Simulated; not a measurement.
# Minibands of CdSe/CdS superlattices, part 2 of 5

How do the layer thicknesses change the gap of CdSe/CdS? The crystals are CdSe zinc blende(001) and CdS zinc blende(001), on a common net of side 4.384 Å (+0.0 % and +4.4 % against typed lattice constants near PBE's). Layer spacings come from each crystal relaxed along the normal on that net, and the joins take bond lengths estimated from both crystals. The stacks are then relaxed. The first steps treat the bulk crystals alone. r2SCAN has lattice constants of its own, so the true strain differs.

r2SCAN DFT, plane waves, PAW files (the session's first sound run).

So far, gap on the k-mesh (eV): step 3 (the bulk crystal and its band edges, strain 0, crystal CdSe …) 0.973.

### 4. Relaxing along the normal, strain 0.0438, crystal CdS zinc blende(001)

System of this step: CdS. It takes space group I-4m2 (No. 119, tetragonal). The conventional cell has a = 4.384 Å, b = 4.384 Å, c = 5.758 Å, α = 90.00°, β = 90.00°, γ = 90.00°. Nearest to Cd lie 4 S at 2.62 Å. Nearest to S lie 4 Cd at 2.62 Å. Farther neighbours and most contacts between anions are not listed.

The crystal is held to the common net and relaxed along the normal.

The input, input.yaml:

```yaml
crystal:
  lattice:
    - [4.384, 0.0, 0.0]
    - [0.0, 4.384, 0.0]
    - [0.0, 0.0, 5.7580614198]
  atoms:
    - { symbol: Cd, position: [0.0, 0.0, 0.0] }
    - { symbol: S, position: [0.5, 0.0, 0.25] }
    - { symbol: Cd, position: [0.5, 0.5, 0.5] }
    - { symbol: S, position: [0.0, 0.5, 0.75] }
kpoints:
  mp_grid: { grid: [6, 6, 4] }
scf:
  occupations: { method: fixed }
  max_iter: 120
hamiltonian:
  xc: r2scan
output: {}
relax:
  f_tol: 0.01
  max_steps: 40
  cell: { fix: [a, b, angles] }
```

Run with:

```console
> dft run input.yaml --threads 4 --pin off --max-ram 10240MiB --backend cpu --events-out ev --progress --plain --runs-dir out
```

Numbers of over 12 decimals in the logs are rounded to 6 here.

Log:

```text
[...]
Crystal: 4 atoms, lattice volume = 110.667 Å³
Basis set: ecut = 500 eV, 2797 PW (Γ), exchange–correlation on 128×128×180 points (64 copies of the dense FFT grid, shifted against one another)
Bands: 32, of which v1, the nominal top of the filled ones, is band 26 counted from 1 (25 counted from 0)
Symmetry: 16 space group operations
[...]
k-points: 30 of 144 (time reversal used)
[...]
SCF iter   1: F=—  HF=-18351.042936 eV  |F-HF|=—  |Δ(HF+E_count)|=         —  Δρ=5.73e-3  dr2=1.89e-2  dr2_τ=2.97e-2  ethr=1.77e-3  ⟨swp⟩=5.0  Hψ=3265  notcnv=0  defer=118
[...]
SCF iter   7: F=-18351.060693 eV  HF=-18351.060693 eV  |F-HF|=1.00e-9  |Δ(HF+E_count)|=   1.21e-7  Δρ=2.09e-6  dr2=6.42e-9  dr2_τ=7.29e-10  ethr=1.92e-10  ⟨swp⟩=4.0  Hψ=3062  notcnv=0
SCF 1 converged in 7 iterations: F = -18351.060693 eV  dr2 = 6.42e-9
[...]
relax step   1: F+E_penalty+E_count = -18351.06069258 eV  Δ(F+E_penalty+E_count) = +0.000e0 eV  max|allowed force component| = 2.429e-17 eV/Å  Δτ_max = 0.0000 Å  P = -4.414 GPa  Ω = 110.667 Å³  fix = [a, b, alpha, beta, gamma]  reactions: a -4.912, b -4.912 GPa  (7 SCF iters, dr2 threshold 1.00e-7 eV, accepted)
Crystal: 4 atoms, lattice volume = 105.272 Å³
Basis set: ecut = 500 eV, 2651 PW (Γ), exchange–correlation on 128×128×180 points (64 copies of the dense FFT grid, shifted against one another)
[...]
SCF iter   8: F=-18351.137957 eV  HF=-18351.137957 eV  |F-HF|=2.02e-8  |Δ(HF+E_count)|=   7.28e-8  Δρ=8.73e-6  dr2=8.75e-8  dr2_τ=2.64e-9  ethr=7.69e-10  ⟨swp⟩=4.0  Hψ=3122  notcnv=0
SCF 2 converged in 8 iterations: F = -18351.137957 eV  dr2 = 8.75e-8
relax step   2: F+E_penalty+E_count = -18351.13795668 eV  Δ(F+E_penalty+E_count) = -7.726e-2 eV  max|allowed force component| = 1.375e-16 eV/Å  Δτ_max = 0.0000 Å  P = -2.396 GPa  Ω = 105.272 Å³  energy of the carried Pulay correction = +1.558e-3 eV  fix = [a, b, alpha, beta, gamma]  reactions: a -3.069, b -3.069 GPa  (8 SCF iters, dr2 threshold 4.00e-7 eV, accepted)
Crystal: 4 atoms, lattice volume = 102.876 Å³
Basis set: ecut = 500 eV, 2595 PW (Γ), exchange–correlation on 128×128×180 points (64 copies of the dense FFT grid, shifted against one another)
[...]
SCF iter   7: F=-18351.146187 eV  HF=-18351.146187 eV  |F-HF|=3.22e-8  |Δ(HF+E_count)|=   2.10e-8  Δρ=1.41e-5  dr2=1.96e-7  dr2_τ=3.88e-9  ethr=7.69e-10  ⟨swp⟩=3.0  Hψ=3419  notcnv=0
SCF 3 converged in 7 iterations: F = -18351.146187 eV  dr2 = 1.96e-7
relax step   3: F+E_penalty+E_count = -18351.14618675 eV  Δ(F+E_penalty+E_count) = -8.230e-3 eV  max|allowed force component| = 5.941e-17 eV/Å  Δτ_max = 0.0000 Å  P = -1.348 GPa  Ω = 102.876 Å³  energy of the carried Pulay correction = +2.275e-3 eV  fix = [a, b, alpha, beta, gamma]  reactions: a -2.048, b -2.048 GPa  (7 SCF iters, dr2 threshold 4.00e-7 eV, accepted)
[...]
relax step   4: F+E_penalty+E_count = -18351.14617081 eV  Δ(F+E_penalty+E_count) = +1.594e-5 eV  max|allowed force component| = 8.544e-17 eV/Å  Δτ_max = 0.0000 Å  P = -1.399 GPa  Ω = 102.988 Å³  energy of the carried Pulay correction = +2.241e-3 eV  fix = [a, b, alpha, beta, gamma]  reactions: a -2.099, b -2.099 GPa  (7 SCF iters, dr2 threshold 6.63e-9 eV, accepted)
Basis set: ecut = 500 eV, 2595 PW (Γ), exchange–correlation on 128×128×160 points (64 copies of the dense FFT grid, shifted against one another)
[...]
SCF iter   5: F=-18351.144573 eV  HF=-18351.144573 eV  |F-HF|=6.18e-11  |Δ(HF+E_count)|=  7.68e-10  Δρ=2.33e-7  dr2=2.10e-11  dr2_τ=1.76e-11  ethr=1.00e-12  ⟨swp⟩=3.1  Hψ=4001  notcnv=0
SCF 5 converged in 5 iterations: F = -18351.144573 eV  dr2 = 2.10e-11
relax step   5: F+E_penalty+E_count = -18351.14457293 eV  Δ(F+E_penalty+E_count) = +1.598e-3 eV  max|allowed force component| = 7.589e-17 eV/Å  Δτ_max = 0.0000 Å  P = -1.413 GPa  Ω = 102.988 Å³  fix = [a, b, alpha, beta, gamma]  reactions: a -2.107, b -2.107 GPa  stress off target by 2.43e-2 GPa on what of the cell is left free  SCF on the basis re-selected at this cell (its energy is not comparable with the rows above)  (5 SCF iters)
[...]
SCF converged after 5 iterations
Free energy (F): -18351.144573 eV
[...]
Internal energy: -18351.144573 eV  (E = F + TS)
E sigma→0 (E₀):  -18351.144573 eV
Fermi energy:    6.314488 eV
[...]
--- Stress (GPa, compression-positive) ---
       -2.106774      -0.000000      -0.000000
       -0.000000      -2.106774       0.000000
       -0.000000       0.000000      -0.024312
  P = ⅓ Tr σ = -1.4126 GPa (-14.126 kbar)
--- Relaxed structure (4 steps of the walk, 4 accepted, 1 SCFs on fresh bases) ---
[...]
cell:  # Å, volume = 102.9879 Å³
    - [4.384, 0.0, 0]
    - [0.0, 4.384, 0]
    - [0, 0, 5.358525]
  atoms:
    - { symbol: Cd, position: [0, 0, 0] }
    - { symbol: S, position: [0.5, 0, 0.25] }
    - { symbol: Cd, position: [0.5, 0.5, 0.5] }
    - { symbol: S, position: [0, 0.5, 0.75] }
```

Elapsed: 18 s, on 4 threads of Arm Neoverse V2, shared host; peak memory 0.57 GiB.

The steps of the relaxation:

```
step  energy less that of the first step (eV)  largest force component (eV/Å)  pressure (GPa)  volume (Å³)
   1                                   0.0000                          0.0000           -4.41       110.67
   2                                  -0.0773                          0.0000           -2.40       105.27
   3                                  -0.0855                          0.0000           -1.35       102.88
   4                                  -0.0855                          0.0000           -1.40       102.99
  5*                                  -0.0839                          0.0000           -1.41       102.99
```

Relaxation steps marked * repeat the geometry before them on a plane-wave basis chosen anew for their cell, so energy and pressure can jump there.

The run keeps the 16 symmetry operations that it works with, so distortions that break them were not tested.

```
conventional cell, symmetrised  before  after  change
                         a (Å)   4.384  4.384  +0.0 %
                         b (Å)   4.384  4.384  +0.0 %
                         c (Å)   5.758  5.359  -6.9 %
              volume (Å³/atom)   27.67  25.75  -6.9 %
```

Final coordinates:

```xyz
4
Lattice="4.3840 0.0000 0.0000 0.0000 4.3840 0.0000 0.0000 0.0000 5.3585" Properties=species:S:1:pos:R:3 pbc="T T T"
Cd    0.0000    0.0000    0.0000
S     2.1920    0.0000    1.3396
Cd    2.1920    2.1920    2.6793
S     0.0000    2.1920    4.0189
```

This step gave:

| Item | Value |
| --- | --- |
| free energy | -18351.1446 eV |
| Fermi energy | 6.314 eV |
| pressure | -1.413 GPa |

The cell shrank by 6.9 % in volume.

### 5. Band edges, strain 0.0438, crystal CdS zinc blende(001)

The band edges of the next crystal.

input.yaml: that of step 4 with these lines changed.

```diff
@@ -4,3 +4,3 @@
     - [0.0, 4.384, 0.0]
-    - [0.0, 0.0, 5.7580614198]
+    - [0.0, 0.0, 5.3585251507]
   atoms:
@@ -12,2 +12,3 @@
   mp_grid: { grid: [6, 6, 4] }
+  band_path: { path: [VBM, CBM], npoints: 24 }
 scf:
@@ -17,6 +18,7 @@
   xc: r2scan
-output: {}
-relax:
-  f_tol: 0.01
-  max_steps: 40
-  cell: { fix: [a, b, angles] }
+output:
+  eigenvalues: true
+checkpoint:
+  write: CdS.run
+  compress: false
+  write_wavefunctions: false
```

Log:

```text
[...]
Crystal: 4 atoms, lattice volume = 102.988 Å³
Basis set: ecut = 500 eV, 2595 PW (Γ), exchange–correlation on 128×128×160 points (64 copies of the dense FFT grid, shifted against one another)
Bands: 32, of which v1, the nominal top of the filled ones, is band 26 counted from 1 (25 counted from 0)
Symmetry: 16 space group operations
[...]
k-points: 30 of 144 (time reversal used)
[...]
SCF iter   1: F=—  HF=-18351.122986 eV  |F-HF|=—  |Δ(HF+E_count)|=         —  Δρ=5.87e-3  dr2=1.84e-2  dr2_τ=3.11e-2  ethr=1.77e-3  ⟨swp⟩=5.0  Hψ=3268  notcnv=0  defer=115
[...]
SCF iter   7: F=-18351.144573 eV  HF=-18351.144573 eV  |F-HF|=2.07e-9  |Δ(HF+E_count)|=   8.05e-8  Δρ=2.23e-6  dr2=5.54e-9  dr2_τ=7.65e-10  ethr=1.92e-10  ⟨swp⟩=8.4  Hψ=3371  notcnv=0
SCF 1 converged in 7 iterations: F = -18351.144573 eV  dr2 = 5.54e-9
[...]
SCF converged after 7 iterations
Free energy (F): -18351.144573 eV
[...]
Internal energy: -18351.144573 eV  (E = F + TS)
E sigma→0 (E₀):  -18351.144573 eV
Fermi energy:    6.314470 eV
[...]
--- Band table (eV; the first three rows and the last of 30) ---
  k-point 0: bands = [... 22 lower, 4.0037, 5.9817, 5.9817, 6.3145, 7.5864, 9.8117, 9.9688, 13.3140, ... 2 higher]
  k-point 1: bands = [... 22 lower, 4.2714, 5.3052, 5.6608, 5.6608, 8.8188, 10.0496, 10.3166, 12.3358, ... 2 higher]
  k-point 2: bands = [... 22 lower, 4.9402, 4.9402, 4.9402, 4.9402, 10.1839, 10.1839, 10.9711, 10.9711, ... 2 higher]
  k-point 29: bands = [... 22 lower, 3.9653, 3.9653, 4.1353, 4.1353, 12.1140, 12.1140, 12.3440, 12.3440, ... 2 higher]
```

Elapsed: 12 s, on 4 threads; peak memory 0.53 GiB; 46 s of CPU time.

This step gave:

| Item | Value |
| --- | --- |
| gap on the k-mesh | 1.272 eV |
| gap on path | 1.272 eV, by band count; negative where bands overlap |

Levels at VBM (eV): -8.00, -7.89, -7.74, -7.74, -7.64, -7.60, -7.52, -7.03, -3.39, -2.31, -2.31, -0.33, -0.33, 0.00, 1.27, 3.50, 3.65, 7.00, 7.00, 7.01.

The searched edges give 1.27 eV, as on the mesh.

### 6. Relaxing the interfaces, stack CdSe 2 / CdS 2, atomic layers of each crystal 2×2

System of this step: CdSe (2) / CdS (2). The cell holds 4 atoms: 1 Se, 2 Cd and 1 S. Cell: a = 4.384 Å, b = 4.384 Å, c = 5.689 Å, α = 90.0°, β = 90.0°, γ = 90.0°. Regions: 0: CdSe, 2 atoms (1 Se and 1 Cd); 1: CdS, 2 atoms (1 S and 1 Cd). The structure's axis is c.

The stack is relaxed at a fixed cell, since the spacings at the joins were only estimated. The total length stays as laid.

The input, input.yaml:

```yaml
crystal:
  lattice:
    - [4.384, 0.0, 0.0]
    - [0.0, 4.384, 0.0]
    - [0.0, 0.0, 5.6886883729]
  atoms:
    - { symbol: Se, position: [0.5, 0.0, 0.0] }
    - { symbol: Cd, position: [0.5, 0.5, 0.265032535] }
    - { symbol: S, position: [0.0, 0.5, 0.4905065125] }
    - { symbol: Cd, position: [0.0, 0.0, 0.7259968751] }
kpoints:
  mp_grid: { grid: [6, 6, 4] }
scf:
  occupations: { method: fixed }
  max_iter: 120
hamiltonian:
  xc: r2scan
output:
  eigenvalues: false
  forces: true
relax:
  f_tol: 0.02
  max_steps: 40
```

Log:

```text
settings of this run that can trade accuracy for cost: output.eigenvalues: false. Do not mix this run's numbers with those of runs without the same settings; the input reference describes each key
[...]
Crystal: 4 atoms, lattice volume = 109.333 Å³
Basis set: ecut = 500 eV, 2757 PW (Γ), exchange–correlation on 128×128×180 points (64 copies of the dense FFT grid, shifted against one another)
Bands: 38, of which v1, the nominal top of the filled ones, is band 31 counted from 1 (30 counted from 0)
Symmetry: 4 space group operations
[...]
k-points: 48 of 144 (time reversal used)
[...]
SCF iter   1: F=—  HF=-22923.359570 eV  |F-HF|=—  |Δ(HF+E_count)|=         —  Δρ=5.62e-3  dr2=2.29e-2  dr2_τ=3.07e-2  ethr=1.77e-3  ⟨swp⟩=5.0  Hψ=5850  notcnv=0  defer=236
[...]
SCF iter   6: F=-22923.377888 eV  HF=-22923.377888 eV  |F-HF|=3.93e-8  |Δ(HF+E_count)|=   4.50e-6  Δρ=2.65e-5  dr2=7.23e-7  dr2_τ=3.10e-8  ethr=1.61e-8  ⟨swp⟩=4.0  Hψ=5661  notcnv=0
SCF 1 converged in 6 iterations: F = -22923.377888 eV  dr2 = 7.23e-7
[...]
relax step   1: F+E_penalty+E_count = -22923.37788787 eV  Δ(F+E_penalty+E_count) = +0.000e0 eV  max|allowed force component| = 2.709e-1 eV/Å  Δτ_max = 0.0000 Å  (6 SCF iters, dr2 threshold 1.00e-5 eV, accepted)
[...]
SCF iter   7: F=-22923.388403 eV  HF=-22923.388403 eV  |F-HF|=3.68e-7  |Δ(HF+E_count)|=   1.78e-6  Δρ=2.40e-5  dr2=7.98e-7  dr2_τ=2.38e-8  ethr=7.40e-9  ⟨swp⟩=4.0  Hψ=5751  notcnv=0
SCF 2 converged in 7 iterations: F = -22923.388403 eV  dr2 = 7.98e-7
[...]
relax step   2: F+E_penalty+E_count = -22923.38840267 eV  Δ(F+E_penalty+E_count) = -1.051e-2 eV  max|allowed force component| = 2.143e-1 eV/Å  Δτ_max = 0.0587 Å  (7 SCF iters, dr2 threshold 4.59e-6 eV, accepted)
SCF iter   1: F=—  HF=-22923.357855 eV  |F-HF|=—  |Δ(HF+E_count)|=         —  Δρ=2.18e-3  dr2=4.09e-3  dr2_τ=7.16e-2  ethr=6.47e-5  ⟨swp⟩=4.4  Hψ=4059  notcnv=0  defer=144
[...]
SCF iter   6: F=-22923.393680 eV  HF=-22923.393680 eV  |F-HF|=1.22e-7  |Δ(HF+E_count)|=   4.61e-7  Δρ=1.90e-5  dr2=5.54e-7  dr2_τ=5.33e-9  ethr=4.63e-9  ⟨swp⟩=4.0  Hψ=5577  notcnv=0
SCF 3 converged in 6 iterations: F = -22923.393680 eV  dr2 = 5.54e-7
relax step   3: F+E_penalty+E_count = -22923.39368037 eV  Δ(F+E_penalty+E_count) = -5.278e-3 eV  max|allowed force component| = 2.458e-2 eV/Å  Δτ_max = 0.0223 Å  (6 SCF iters, dr2 threshold 2.87e-6 eV, accepted)
SCF iter   1: F=—  HF=-22923.392768 eV  |F-HF|=—  |Δ(HF+E_count)|=         —  Δρ=3.41e-4  dr2=9.66e-5  dr2_τ=2.07e-3  ethr=1.57e-6  ⟨swp⟩=3.2  Hψ=3615  notcnv=0  defer=144
[...]
SCF iter   5: F=-22923.393796 eV  HF=-22923.393796 eV  |F-HF|=4.07e-9  |Δ(HF+E_count)|=   1.02e-7  Δρ=4.83e-6  dr2=2.80e-8  dr2_τ=5.64e-10  ethr=1.61e-10  ⟨swp⟩=4.0  Hψ=5760  notcnv=0
SCF 4 converged in 5 iterations: F = -22923.393796 eV  dr2 = 2.80e-8
relax step   4: F+E_penalty+E_count = -22923.39379601 eV  Δ(F+E_penalty+E_count) = -1.156e-4 eV  max|allowed force component| = 3.504e-4 eV/Å  Δτ_max = 0.0031 Å  (5 SCF iters, accepted)
[...]
SCF iter   2: F=-22923.393796 eV  HF=-22923.393796 eV  |F-HF|=3.13e-9  |Δ(HF+E_count)|=   1.38e-9  Δρ=2.79e-6  dr2=1.16e-8  dr2_τ=3.34e-10  ethr=4.52e-11  ⟨swp⟩=3.1  Hψ=4900  notcnv=0
SCF 5 converged in 2 iterations: F = -22923.393796 eV  dr2 = 1.16e-8
SCF converged after 2 iterations
Free energy (F): -22923.393796 eV
[...]
Internal energy: -22923.393796 eV  (E = F + TS)
E sigma→0 (E₀):  -22923.393796 eV
Fermi energy:    6.593411 eV
[...]
--- Forces (eV/Å), atoms counted from 1 ---
  atom   1  Se     0.00000000     0.00000000     0.00017235
  atom   2  Cd     0.00000000     0.00000000    -0.00028266
  atom   3  S     -0.00000000     0.00000000     0.00034803
  atom   4  Cd     0.00000000     0.00000000    -0.00017807
  max |Σ_I F_I| component: 5.97e-5 eV/Å
--- Relaxed structure (4 steps of the walk, 4 accepted, 0 SCFs on fresh bases) ---
  F+E_penalty+E_count = -22923.39379601 eV   max|allowed force component| = 3.504e-4 eV/Å
  atoms:
    - { symbol: Se, position: [0.5, 0.0, -0.00461918] }
    - { symbol: Cd, position: [0.5, 0.5, 0.258405] }
    - { symbol: S, position: [1.052263884997401e-18, 0.5, 0.495376] }
    - { symbol: Cd, position: [1.3781828102705787e-18, 0.0, 0.732375] }
[...]
```

Elapsed: 25 s, on 4 threads; peak memory 0.66 GiB; 99 s of CPU time.

Relaxation path:

```
step  energy less that of the first step (eV)  largest force component (eV/Å)
   1                                   0.0000                          0.2709
   2                                  -0.0105                          0.2143
   3                                  -0.0158                          0.0246
   4                                  -0.0159                          0.0003
```

The run keeps the 4 symmetry operations that it works with, so distortions that break them were not tested.

The atoms that moved most (Å):

```
atom     dx     dy      dz  length
 Cd2  0.000  0.000  -0.038   0.038
 Cd4  0.000  0.000   0.036   0.036
  S3  0.000  0.000   0.028   0.028
 Se1  0.000  0.000  -0.026   0.026
```

Final coordinates:

```xyz
4
Lattice="4.3840 0.0000 0.0000 0.0000 4.3840 0.0000 0.0000 0.0000 5.6887" Properties=species:S:1:pos:R:3 pbc="T T T"
Se    2.1920    0.0000   -0.0263
Cd    2.1920    2.1920    1.4700
S     0.0000    2.1920    2.8180
Cd    0.0000    0.0000    4.1663
```

This step gave:

| Property | Result |
| --- | --- |
| free energy | -22923.3938 eV |
| Fermi energy | 6.593 eV |

The largest force component on a free atom ends at 3.5e-4 eV/Å.

(Continued in part 3 of 5.)

[Logs are printed without paths, hosts, clocks, repeated set-up lines and the standing remarks that a program may print on its own settings, such as how far it seeks lower states.]

[Hosts, paths, dates, database ids (printed as entryN), source tags and the programs' standing remarks are cut or masked in the printed files.]
